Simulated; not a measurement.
# Mg on Mo(110): change of the work function

How does Mg on the hollow site change the work function of Mo(110) as the layer fills?

Program: an electronic-structure code. Level of theory: plane-wave DFT, PBE, built-in PAW. Results are calculated unless marked as measured.

## (1) Starting point

The cell holds 4 atoms: 4 Mo. Its edges and angles: a = 2.728 Å, b = 2.728 Å, c = 24.682 Å, α = 90.0°, β = 90.0°, γ = 70.5°. Vacuum lies along c.

## (2) The clean slab

The bare slab comes first, as the zero from which every change is counted. The two lowest layers are held at bulk places and the upper ones relax. The dipole correction removes the false field that a one-sided slab makes across the periodic vacuum, so each face gets a flat vacuum level of its own.

Input file input.yaml:

```yaml
crystal:
  lattice:
    - [2.2273863607, -1.575, 0.0]
    - [2.2273863607, 1.575, 0.0]
    - [0.0, 0.0, 24.6821590822]
  atoms:
    - { symbol: Mo, position: [0.0, 0.0, 0.3646358477] }
    - { symbol: Mo, position: [0.5, 0.5, 0.4548786159] }
    - { symbol: Mo, position: [0.0, 0.0, 0.5451213841] }
    - { symbol: Mo, position: [0.5, 0.5, 0.6353641523] }
kpoints:
  mp_grid: { grid: [12, 12, 1] }
hamiltonian:
  xc: pbe
scf:
  occupations: { method: fermi_dirac, width: 0.1 }
  convergence: { dr2_threshold: 1.0e-08 }
efield:
  axis: 3
  dipole_correction: true
  ramp_position: 0.97
  ramp_width: 0.06
relax:
  f_tol: 0.02
  max_steps: 60
  constraints: [{ sites: [0, 1] }]
output:
  write_potential: true
  write_density: true
  volumetric_format: npy
```

On the command line:

```bash
$ dft run input.yaml --threads 4 --pin off --max-ram 16384MiB --backend cpu --events-out ev --progress --plain --runs-dir out
```

Numbers of over 12 decimals in the logs are rounded to 6 here.

Log:

```text
Engine: dft, x86_64-unknown-linux-gnu
Pseudopotentials: kind: paw
Pseudopotential: Mo, paw, valence charge 14, recommended cutoff 420 eV (normal), Mo.paw
Functional definition: PBE
  parameter kappa = 0.804
  parameter beta = 0.066725
  exchange = pbe_x(kappa = kappa, mu = beta*pi^2/3)
  correlation = pbe_c(beta = beta)
Crystal: 4 atoms, lattice volume = 173.177 Å³
Basis set: ecut = 420 eV, 3445 PW (Γ), exchange–correlation on 40×40×360 points (8 copies of the dense FFT grid, shifted against one another)
Bands: 34, of which v1, the nominal top of the filled ones, is band 28 counted from 1 (27 counted from 0)
Symmetry: 4 space group operations
k-points: 43 of 144
Non-local potential: Mo, projectors of the file, l = 0: 3, l = 1: 2, l = 2: 2, l = 3: 1
PAW form: soft (Blöchl's): semilocal exchange-correlation on the pseudo side does not see the compensation charge
PAW one-centre angular grid: Mo, 590 points (default); XC on 64 Gauss nodes
Initial density: superposition of atomic densities (neutral atoms: chi_scale 0, normalization atom), corrected by the library's trained network
Initial wavefunctions: pseudopotential atomic-orbital guess
Functional: x = pbe(κ = 0.804, μ = 0.219515), c = pbe(β = 0.066725)
SCF iter   1: F=—  HF=-19821.647127 eV  |F-HF|=—  |Δ(HF+E_count)|=         —  Δρ=3.78e-3  dr2=1.40e-1  ethr=1.77e-3  p=0.000 e·Å  D=1.43e-13 V/Å  ΔV_dip=-0.00 eV  dr2_dipole=1.17e-6  V_vac-E_F(+/−)=4.86/4.86 eV  ⟨swp⟩=8.9  Hψ=15645  notcnv=0  defer=5
efield: sawtooth ramp at fractional position 0.9700 (set: `efield.ramp_position`, or a place that a band, a saddle search or an elastic batch's reference lends), width 0.0600; the density the first Hamiltonian is built on has a dipole p = 0.000 e·Å; the dipole correction subtracts the counter field D = 1.43e-13 V/Å, which shifts the + side's vacuum level by -0.00 eV against the − side's; the planar-averaged density in the ramp window peaks in size at 1.4e-5 e/Å³
automatic band count: the SCF goes on with 40 bands, as 34 were too few: the levels above may hold too much charge
preconditioner: auto → LDOS  [metal: Δε(μ)=0.026 eV  Ē_g=5.170 eV  σ=0.100 eV  W_gap=0.07  n_scr=16 (ndim 8)  ℏωp=13.8 eV  f_vac=0.563  D(μ)=3.57/eV (n_scr^D=14)  β→1.0]
SCF iter   2: F=—  HF=-19821.643447 eV  |F-HF|=—  |Δ(HF+E_count)|=   3.68e-3  Δρ=1.93e-3  dr2=1.96e-2  ethr=2.50e-4  p=0.000 e·Å  D=4.94e-6 V/Å  ΔV_dip=-0.00 eV  dr2_dipole=1.04e-6  V_vac-E_F(+/−)=4.70/4.70 eV  ⟨swp⟩=2.1  Hψ=2763  notcnv=0  defer=21
SCF iter   3: F=—  HF=-19821.641434 eV  |F-HF|=—  |Δ(HF+E_count)|=   2.01e-3  Δρ=5.02e-4  dr2=1.45e-3  ethr=3.50e-5  p=0.000 e·Å  D=3.71e-6 V/Å  ΔV_dip=-0.00 eV  dr2_dipole=1.26e-7  V_vac-E_F(+/−)=4.72/4.72 eV  ⟨swp⟩=2.2  Hψ=2388  notcnv=0  defer=21
SCF iter   4: F=—  HF=-19821.641194 eV  |F-HF|=—  |Δ(HF+E_count)|=   2.40e-4  Δρ=1.36e-4  dr2=7.48e-5  ethr=2.60e-6  p=0.000 e·Å  D=1.74e-6 V/Å  ΔV_dip=-0.00 eV  dr2_dipole=3.27e-8  V_vac-E_F(+/−)=4.71/4.71 eV  ⟨swp⟩=3.0  Hψ=2598  notcnv=0  defer=21
SCF iter   5: F=—  HF=-19821.641217 eV  |F-HF|=—  |Δ(HF+E_count)|=   2.27e-5  Δρ=3.96e-5  dr2=6.14e-6  ethr=1.34e-7  p=0.000 e·Å  D=1.83e-7 V/Å  ΔV_dip=-0.00 eV  dr2_dipole=7.80e-10  V_vac-E_F(+/−)=4.70/4.70 eV  ⟨swp⟩=2.6  Hψ=2473  notcnv=0  defer=21
SCF iter   6: F=—  HF=-19821.641292 eV  |F-HF|=—  |Δ(HF+E_count)|=   7.51e-5  Δρ=1.55e-5  dr2=8.69e-7  ethr=1.10e-8  p=-0.000 e·Å  D=-9.96e-8 V/Å  ΔV_dip=0.00 eV  dr2_dipole=2.13e-12  V_vac-E_F(+/−)=4.70/4.70 eV  ⟨swp⟩=2.1  Hψ=2413  notcnv=0  defer=21
SCF iter   7: F=—  HF=-19821.641293 eV  |F-HF|=—  |Δ(HF+E_count)|=   4.78e-7  Δρ=4.02e-6  dr2=7.38e-8  ethr=1.55e-9  p=-0.000 e·Å  D=-1.29e-7 V/Å  ΔV_dip=0.00 eV  dr2_dipole=4.22e-11  V_vac-E_F(+/−)=4.69/4.69 eV  ⟨swp⟩=2.1  Hψ=2303  notcnv=0  defer=21
SCF iter   8: F=-19821.641293 eV  HF=-19821.641293 eV  |F-HF|=4.21e-9  |Δ(HF+E_count)|=   8.39e-8  Δρ=1.47e-6  dr2=6.63e-9  ethr=1.79e-11  p=-0.000 e·Å  D=-2.46e-8 V/Å  ΔV_dip=0.00 eV  dr2_dipole=1.27e-12  V_vac-E_F(+/−)=4.69/4.69 eV  ⟨swp⟩=10.7  Hψ=11450  notcnv=0
SCF 1 converged in 8 iterations: F = -19821.641293 eV  dr2 = 6.63e-9
  greatest PAW one-centre occupation: 0.998 electrons in one spin orbital (limit 2), on the Mo atom at site 0 (counted from 0), in its partial waves of l = 0
relax step   1: F+E_penalty+E_count = -19821.64129266 eV  Δ(F+E_penalty+E_count) = +0.000e0 eV  max|allowed force component| = 6.071e-1 eV/Å  Δτ_max = 0.0000 Å  (8 SCF iters, accepted)
Bands: 40, of which v1, the nominal top of the filled ones, is band 28 counted from 1 (27 counted from 0)
Initial density: handed on by an earlier stage of this run
Initial wavefunctions: those handed on with the density
iter 1 solved again at ethr=6.81e-4 eV; its pass at ethr=3.10e-3 eV (dr2=3.81e-1 eV) is discarded
SCF iter   1: F=—  HF=-19821.655306 eV  |F-HF|=—  |Δ(HF+E_count)|=         —  Δρ=9.01e-3  dr2=3.79e-1  ethr=6.81e-4  p=0.000 e·Å  D=7.11e-7 V/Å  ΔV_dip=-0.00 eV  dr2_dipole=2.16e-3  V_vac-E_F(+/−)=4.71/4.71 eV  ⟨swp⟩=1.6  Hψ=6582  notcnv=0  defer=26
efield: sawtooth ramp at fractional position 0.9700 (set: `efield.ramp_position`, or a place that a band, a saddle search or an elastic batch's reference lends), width 0.0600; the density the first Hamiltonian is built on has a dipole p = 0.000 e·Å; the dipole correction subtracts the counter field D = 7.11e-7 V/Å, which shifts the + side's vacuum level by -0.00 eV against the − side's; the planar-averaged density in the ramp window peaks in size at 3.6e-6 e/Å³
preconditioner: auto → LDOS  [metal: Δε(μ)=0.032 eV  Ē_g=5.280 eV  σ=0.100 eV  W_gap=0.08  n_scr=16 (ndim 8)  ℏωp=13.8 eV  f_vac=0.569  D(μ)=3.64/eV (n_scr^D=14)  β→1.0]
SCF iter   2: F=—  HF=-19821.637648 eV  |F-HF|=—  |Δ(HF+E_count)|=   1.77e-2  Δρ=4.01e-3  dr2=1.08e-1  ethr=6.78e-4  p=0.007 e·Å  D=7.44e-3 V/Å  ΔV_dip=-0.18 eV  dr2_dipole=1.22e-3  V_vac-E_F(+/−)=4.51/4.69 eV  ⟨swp⟩=2.3  Hψ=2710  notcnv=0  defer=26
SCF iter   3: F=—  HF=-19821.629268 eV  |F-HF|=—  |Δ(HF+E_count)|=   8.38e-3  Δρ=1.79e-3  dr2=1.82e-2  ethr=1.92e-4  p=0.006 e·Å  D=6.37e-3 V/Å  ΔV_dip=-0.16 eV  dr2_dipole=2.87e-4  V_vac-E_F(+/−)=4.55/4.71 eV  ⟨swp⟩=2.4  Hψ=3010  notcnv=0  defer=26
SCF iter   4: F=—  HF=-19821.625515 eV  |F-HF|=—  |Δ(HF+E_count)|=   3.75e-3  Δρ=4.20e-4  dr2=7.00e-4  ethr=3.26e-5  p=0.007 e·Å  D=7.29e-3 V/Å  ΔV_dip=-0.18 eV  dr2_dipole=1.75e-5  V_vac-E_F(+/−)=4.52/4.70 eV  ⟨swp⟩=3.0  Hψ=2790  notcnv=0  defer=26
[...]
SCF iter   2: F=—  HF=-19821.665863 eV  |F-HF|=—  |Δ(HF+E_count)|=   3.94e-3  Δρ=2.32e-3  dr2=4.41e-2  ethr=1.98e-4  p=0.006 e·Å  D=6.20e-3 V/Å  ΔV_dip=-0.15 eV  dr2_dipole=3.08e-3  V_vac-E_F(+/−)=4.55/4.71 eV  ⟨swp⟩=2.0  Hψ=2819  notcnv=0  defer=26
SCF iter   3: F=—  HF=-19821.662930 eV  |F-HF|=—  |Δ(HF+E_count)|=   2.93e-3  Δρ=8.29e-4  dr2=4.40e-3  ethr=7.87e-5  p=0.006 e·Å  D=6.03e-3 V/Å  ΔV_dip=-0.15 eV  dr2_dipole=6.38e-4  V_vac-E_F(+/−)=4.55/4.70 eV  ⟨swp⟩=2.0  Hψ=2289  notcnv=0  defer=26
SCF iter   4: F=—  HF=-19821.662280 eV  |F-HF|=—  |Δ(HF+E_count)|=   6.50e-4  Δρ=2.74e-4  dr2=4.17e-4  ethr=7.86e-6  p=0.005 e·Å  D=5.32e-3 V/Å  ΔV_dip=-0.13 eV  dr2_dipole=6.02e-5  V_vac-E_F(+/−)=4.57/4.70 eV  ⟨swp⟩=3.5  Hψ=3103  notcnv=0  defer=26
SCF iter   5: F=—  HF=-19821.662246 eV  |F-HF|=—  |Δ(HF+E_count)|=   3.41e-5  Δρ=7.82e-5  dr2=1.95e-5  ethr=7.44e-7  p=0.005 e·Å  D=5.03e-3 V/Å  ΔV_dip=-0.12 eV  dr2_dipole=1.52e-6  V_vac-E_F(+/−)=4.57/4.70 eV  ⟨swp⟩=2.5  Hψ=2528  notcnv=0  defer=26
SCF iter   6: F=—  HF=-19821.662254 eV  |F-HF|=—  |Δ(HF+E_count)|=   8.25e-6  Δρ=2.97e-5  dr2=1.84e-6  ethr=3.48e-8  p=0.005 e·Å  D=4.92e-3 V/Å  ΔV_dip=-0.12 eV  dr2_dipole=5.94e-9  V_vac-E_F(+/−)=4.57/4.70 eV  ⟨swp⟩=2.1  Hψ=2353  notcnv=0  defer=26
SCF iter   7: F=—  HF=-19821.662328 eV  |F-HF|=—  |Δ(HF+E_count)|=   7.36e-5  Δρ=1.27e-5  dr2=5.22e-7  ethr=3.28e-9  p=0.005 e·Å  D=4.84e-3 V/Å  ΔV_dip=-0.12 eV  dr2_dipole=2.75e-8  V_vac-E_F(+/−)=4.58/4.70 eV  ⟨swp⟩=2.2  Hψ=2457  notcnv=0  defer=26
SCF iter   8: F=—  HF=-19821.662328 eV  |F-HF|=—  |Δ(HF+E_count)|=   8.18e-8  Δρ=2.77e-6  dr2=3.20e-8  ethr=9.32e-10  p=0.005 e·Å  D=4.83e-3 V/Å  ΔV_dip=-0.12 eV  dr2_dipole=1.58e-9  V_vac-E_F(+/−)=4.58/4.70 eV  ⟨swp⟩=2.8  Hψ=3060  notcnv=0  defer=26
SCF iter   9: F=-19821.662328 eV  HF=-19821.662328 eV  |F-HF|=6.66e-9  |Δ(HF+E_count)|=   1.91e-8  Δρ=8.01e-7  dr2=1.26e-9  ethr=1.79e-11  p=0.005 e·Å  D=4.82e-3 V/Å  ΔV_dip=-0.12 eV  dr2_dipole=1.60e-13  V_vac-E_F(+/−)=4.58/4.70 eV  ⟨swp⟩=10.0  Hψ=11125  notcnv=0
SCF 3 converged in 9 iterations: F = -19821.662328 eV  dr2 = 1.26e-9
relax step   3: F+E_penalty+E_count = -19821.66232783 eV  Δ(F+E_penalty+E_count) = -2.104e-2 eV  max|allowed force component| = 1.718e-1 eV/Å  Δτ_max = 0.0695 Å  (9 SCF iters, accepted)
SCF iter   1: F=—  HF=-19821.663908 eV  |F-HF|=—  |Δ(HF+E_count)|=         —  Δρ=8.39e-4  dr2=3.50e-3  ethr=6.23e-5  p=0.005 e·Å  D=4.82e-3 V/Å  ΔV_dip=-0.12 eV  dr2_dipole=1.17e-4  V_vac-E_F(+/−)=4.57/4.69 eV  ⟨swp⟩=2.4  Hψ=3395  notcnv=0  defer=26
efield: sawtooth ramp at fractional position 0.9700 (set: `efield.ramp_position`, or a place that a band, a saddle search or an elastic batch's reference lends), width 0.0600; the density the first Hamiltonian is built on has a dipole p = 0.005 e·Å; the dipole correction subtracts the counter field D = 4.82e-3 V/Å, which shifts the + side's vacuum level by -0.12 eV against the − side's; the planar-averaged density in the ramp window peaks in size at 4.2e-6 e/Å³
preconditioner: auto → LDOS  [metal: Δε(μ)=0.010 eV  Ē_g=5.198 eV  σ=0.100 eV  W_gap=0.02  n_scr=16 (ndim 8)  ℏωp=13.8 eV  f_vac=0.567  D(μ)=3.47/eV (n_scr^D=14)  β→1.0]
SCF iter   2: F=—  HF=-19821.663780 eV  |F-HF|=—  |Δ(HF+E_count)|=   1.28e-4  Δρ=4.26e-4  dr2=1.37e-3  ethr=6.24e-6  p=0.004 e·Å  D=4.06e-3 V/Å  ΔV_dip=-0.10 eV  dr2_dipole=2.10e-5  V_vac-E_F(+/−)=4.60/4.70 eV  ⟨swp⟩=2.0  Hψ=2569  notcnv=0  defer=26
SCF iter   3: F=—  HF=-19821.663681 eV  |F-HF|=—  |Δ(HF+E_count)|=   9.95e-5  Δρ=1.70e-4  dr2=1.67e-4  ethr=2.44e-6  p=0.004 e·Å  D=4.18e-3 V/Å  ΔV_dip=-0.10 eV  dr2_dipole=3.14e-6  V_vac-E_F(+/−)=4.59/4.69 eV  ⟨swp⟩=2.0  Hψ=2242  notcnv=0  defer=26
SCF iter   4: F=—  HF=-19821.663649 eV  |F-HF|=—  |Δ(HF+E_count)|=   3.19e-5  Δρ=4.02e-5  dr2=5.53e-6  ethr=2.98e-7  p=0.004 e·Å  D=4.07e-3 V/Å  ΔV_dip=-0.10 eV  dr2_dipole=5.62e-7  V_vac-E_F(+/−)=4.60/4.70 eV  ⟨swp⟩=3.4  Hψ=3040  notcnv=0  defer=26
SCF iter   5: F=—  HF=-19821.663725 eV  |F-HF|=—  |Δ(HF+E_count)|=   7.59e-5  Δρ=1.24e-5  dr2=5.72e-7  ethr=9.88e-9  p=0.004 e·Å  D=3.99e-3 V/Å  ΔV_dip=-0.10 eV  dr2_dipole=4.18e-8  V_vac-E_F(+/−)=4.60/4.70 eV  ⟨swp⟩=2.7  Hψ=2653  notcnv=0  defer=26
SCF iter   6: F=—  HF=-19821.663725 eV  |F-HF|=—  |Δ(HF+E_count)|=   2.09e-7  Δρ=3.79e-6  dr2=5.84e-8  ethr=1.02e-9  p=0.004 e·Å  D=3.95e-3 V/Å  ΔV_dip=-0.10 eV  dr2_dipole=2.26e-9  V_vac-E_F(+/−)=4.60/4.70 eV  ⟨swp⟩=2.3  Hψ=2344  notcnv=0  defer=26
SCF iter   7: F=-19821.663725 eV  HF=-19821.663725 eV  |F-HF|=3.88e-9  |Δ(HF+E_count)|=   3.94e-8  Δρ=1.57e-6  dr2=8.52e-9  ethr=1.79e-11  p=0.004 e·Å  D=3.94e-3 V/Å  ΔV_dip=-0.10 eV  dr2_dipole=2.52e-10  V_vac-E_F(+/−)=4.60/4.70 eV  ⟨swp⟩=10.8  Hψ=11535  notcnv=0
SCF 4 converged in 7 iterations: F = -19821.663725 eV  dr2 = 8.52e-9
relax step   4: F+E_penalty+E_count = -19821.66372504 eV  Δ(F+E_penalty+E_count) = -1.397e-3 eV  max|allowed force component| = 6.159e-3 eV/Å  Δτ_max = 0.0105 Å  (7 SCF iters, accepted)
NSCF: frozen V_eff on 43 k-points
the band table was solved once a step of the walk had ended and its energy, with any forces and stress, was formed, with the checks that follow a solve (8332 applications of the Hamiltonian). They found nothing against the state; the energy, forces and stress were not computed again (output.eigenvalues in the input reference)
SCF converged after 7 iterations
Free energy (F): -19821.663725 eV
Harris-Foulkes:  -19821.663725 eV  (|F-HF|=3.88e-9)
Internal energy: -19821.546906 eV  (E = F + TS)
E sigma→0 (E₀):  -19821.605316 eV
Entropy (-TS):   -0.116819 eV (-29.205 meV/atom)
Fermi energy:    4.749028 eV
Dipole field:    D = 0.003959 V/Å  (p = 0.003789 e·Å, saw-weighted, corrected)
Work function:   Φ+ = 4.5981 eV   Φ− = 4.6959 eV
Levels:          The Fermi level and band energies are counted from a zero that moves with the ramp; work functions are not
--- Per-component energies (eV) ---
  E_band       = -1128.803107
  E_kinetic    = 1758.636083
  E_local      = -73076.344857  (includes V_loc(G=0)·N_el)
  E_nonlocal   = 573.008631
  E_hartree    = 35551.714946
  E_xc         = -730.509319
  E_vxc        = -911.323819  (∫ρ·V_xc dr)
  E_paw        = -12805.328645  (= ΣΔE_a)
  E_vpaw       = -576.218631  (= ΣTr[D̂ρ^β])
  E_aug_tail   = 0.000170  (compensation charges beyond the density's cutoff)
  E_efield     = 0.000007  (sawtooth field / dipole correction)
  E_vefield    = 0.002053  (∫n·V_field dr)
  E_ewald      = 28907.276077
  E_smearing   = -0.116819  (= −TS)
  E_closure    = 0.000000  (closes the sum)
  Σ components = -19821.663725   (vs F -19821.663725, Δ=0.00e0)
--- Forces (eV/Å), atoms counted from 1 ---
  atom   1  Mo     0.00000000     0.00000000     0.48968387
  atom   2  Mo     0.00000000    -0.00000000    -0.48732705
  atom   3  Mo     0.00000000    -0.00000000    -0.00615933
  atom   4  Mo     0.00000000     0.00000000     0.00374754
  max |Σ_I F_I| component: 5.50e-5 eV/Å
--- Band table (eV; the first three rows and the last of 43) ---
  k-point 0: bands = [... 24 lower, 3.2679, 3.3587, 3.5222, 3.7666, 4.8655, 5.1015, 5.8499, 5.9160, ... 8 higher]
  k-point 1: bands = [... 24 lower, 3.1262, 3.2374, 3.5562, 3.9741, 4.5550, 5.1890, 5.4643, 5.7715, ... 8 higher]
  k-point 2: bands = [... 24 lower, 2.9540, 3.0742, 3.7021, 3.9784, 4.4501, 4.6794, 5.6510, 5.7078, ... 8 higher]
  k-point 42: bands = [... 24 lower, 3.2412, 5.2680, 5.2859, 5.5507, 5.7353, 6.1980, 7.4154, 7.7054, ... 8 higher]
--- Relaxed structure (4 steps of the walk, 3 accepted, 0 SCFs on fresh bases) ---
  F+E_penalty+E_count = -19821.66372504 eV   max|allowed force component| = 6.159e-3 eV/Å
  atoms:
    - { symbol: Mo, position: [0.0, 0.0, 0.364636] }
    - { symbol: Mo, position: [0.500000, 0.500000, 0.454879] }
    - { symbol: Mo, position: [-3.918100923963264e-19, 3.918100923963264e-19, 0.546022] }
    - { symbol: Mo, position: [0.500000, 0.500000, 0.632974] }
```

Wall time 41 s (4 threads of Intel Xeon Platinum 8259CL at 2.50GHz (Skylake/Cascade Lake), shared host); peak memory 0.67 GiB; 2.3 min of CPU time.

Relaxation path:

| step | energy less that of the first step (eV) | largest force component (eV/Å) |
| --- | --- | --- |
| 1 | 0.0000 | 0.6071 |
| 2 | 0.0156 | 0.8030 |
| 3 | -0.0210 | 0.1718 |
| 4 | -0.0224 | 0.0062 |

Relaxation step 2 was tried and not accepted.

The run keeps the 4 symmetry operations that it works with, so distortions that break them were not tested.

The atoms that moved most (Å):

| atom | dx | dy | dz | length |
| --- | --- | --- | --- | --- |
| Mo4 | 0.000 | 0.000 | -0.059 | 0.059 |
| Mo3 | 0.000 | 0.000 | 0.022 | 0.022 |

The relaxed structure:

```xyz
4
Lattice="2.2274 -1.5750 0.0000 2.2274 1.5750 0.0000 0.0000 0.0000 24.6822" Properties=species:S:1:pos:R:3
Mo    0.0000    0.0000    9.0000
Mo    2.2274    0.0000   11.2274
Mo    0.0000    0.0000   13.4770
Mo    2.2274    0.0000   15.6232
```

This step gave:

- energy at zero smearing: -19821.6053 eV
- work function, upper face: 4.598 eV
- work function, lower face: 4.696 eV
- dipole along the normal: 0.003789 e·Å
- step between the vacuum levels: -0.09771 eV

Running mean over 2.227 Å of the planar mean; the ramp of the sawtooth is left out. The electron's electrostatic potential energy less the Fermi level by z:

| z (Å) | electron's electrostatic potential energy less the Fermi level (eV) |
| --- | --- |
| 3.5 | 4.70 |
| 4.0 | 4.69 |
| 4.5 | 4.69 |
| 5.0 | 4.68 |
| 5.5 | 4.65 |
| 6.0 | 4.55 |
| 6.5 | 4.23 |
| 7.0 | 3.21 |
| 7.5 | -0.134 |
| 8.0 | -5.98 |
| 8.5 | -10.8 |
| 9.0 | -12.4 |
| 9.5 | -12.6 |
| 10.0 | -12.7 |
| 10.5 | -12.8 |
| 11.0 | -12.9 |
| 11.5 | -12.9 |
| 12.0 | -12.7 |
| 12.5 | -12.7 |
| 13.0 | -12.8 |
| 13.5 | -13.0 |
| 14.0 | -13.4 |
| 14.5 | -13.7 |
| 15.0 | -13.3 |
| 15.5 | -12.7 |
| 16.0 | -11.5 |
| 16.5 | -7.48 |
| 17.0 | -1.49 |
| 17.5 | 2.59 |
| 18.0 | 3.99 |
| 18.5 | 4.41 |
| 19.0 | 4.54 |
| 19.5 | 4.58 |
| 20.0 | 4.59 |
| 20.5 | 4.60 |
| 21.0 | 4.60 |
| 21.5 | 4.60 |

The relaxation took 4 steps and lowered the energy by 0.022 eV; the largest force on the free atoms ends at 0.0062 eV/Å.

The work function of the upper face is 4.60 eV.

[end of part 1 of 4]

[Logs are printed without paths, hosts, clocks, repeated set-up lines and the standing remarks that a program may print on its own settings, such as how far it seeks lower states.]

[Hosts, paths, dates, database ids (printed as entryN), source tags and the programs' standing remarks are cut or masked in the printed files.]

[Maps of the electrostatic potential energy from the program leave out the sawtooth potential of an applied field or a dipole correction, so their vacuum need not be flat; planar profiles and work functions include it.]
